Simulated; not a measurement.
# NbN/GaN/TaC: predicting the conductance of a thicker barrier

**Method.** Plane waves with PAW datasets, PBE. Interfaces are relaxed in a short slab (with D3(BJ) where the barrier is layered), set between ideal electrode layers that go on as semi-infinite leads, and the zero-bias conductance G at 300 K comes from T(E) on a typed mesh. The error is the largest of the program's estimates from energy step, mesh, the leads' potential steps and neutrality; its separate bound for narrow resonances between the energies solved isn't counted and can be far larger. The lower electrode is NbN (rock salt 111), the upper TaC (rock salt 111) and the barrier GaN (wurtzite 0001), on a net of side 3.125 Å; d is the distance between the electrodes' last planes.

What is known so far:

```tsv
planes in the barrier	d (Å)	G (S/m²)	error (%)	lead step (meV)
4	7.09	1.56e14	45	79
8	12.43	1.19e13	47	19
12	17.76	6.81e12	53	19
```

**Question.** A further run has 16 planes, d = 23.09 Å. Fit G ∝ exp(−βd) to the rows shown and predict its conductance.

**Worked fit.** Take y = ln G: 32.68, 30.11 and 29.55. The means are d = 12.43 Å and y = 30.78; Σ(Δd Δy) = −16.72 and Σ(Δd)² = 56.92, so the slope is −0.294 Å⁻¹ (β = 0.294 Å⁻¹). At d = 23.09 Å, y = 30.78 − 0.294 × 10.66 = 27.65, or G = 1.02e12 S/m².

What the calculation gave: The run gave 2.15e12 S/m², with an error estimate of 97 % and a lead step of 19 meV. The prediction is 0.472 times that, too low by a factor of 2.1. Step by step the slopes are 0.48, 0.11 and 0.22 Å⁻¹. How much of this is a real bend and how much error of the rows wasn't traced.

**Limits.** The interfaces are ideal, one cell wide, strained to a common net and relaxed from one registry with their symmetry kept. PBE's gaps are too small, so true decay constants are likely larger where the Fermi level lies deep in a gap. No spin-orbit coupling, phonons, disorder or image charges enter. The rows shown are chosen by tests on error estimates (under 100 to 120 %), lead steps (under 150 meV, though the program warns over 25), intact interfaces and, for fits, a steady trend in the rows shown; the data set holds 414 series of this kind, and not all pass.

Wall times in the study that this comes from, which may hold more runs than are used here (PBE, cutoff 420 eV), all on 4 threads of Arm Neoverse V1, shared host:

| run | formula | atoms | k-mesh | wall time |
| --- | --- | --- | --- | --- |
| cell relaxation | NbN | 6 | 12×12×4 | 7.3 s |
| cell relaxation | TaC | 6 | 12×12×4 | 6.8 s |
| relaxation of atoms | TaNbGa2CN3 | 16 | 8×8×1 | 58 s |
| SCF and transmission | Ta7Nb8Ga2C8N9 | 34 | 12×12×1 | 3.2 min |
| SCF and transmission | Ta7Nb8Ga4C8N11 | 38 | 12×12×1 | 4.1 min |
| SCF and transmission | Ta7Nb8Ga6C8N13 | 42 | 12×12×1 | 5 min |
| SCF and transmission | Ta7Nb8Ga8C8N15 | 46 | 12×12×1 | 6.8 min |

[Logs are printed without paths, hosts, clocks, repeated set-up lines and the standing remarks that a program may print on its own settings, such as how far it seeks lower states.]
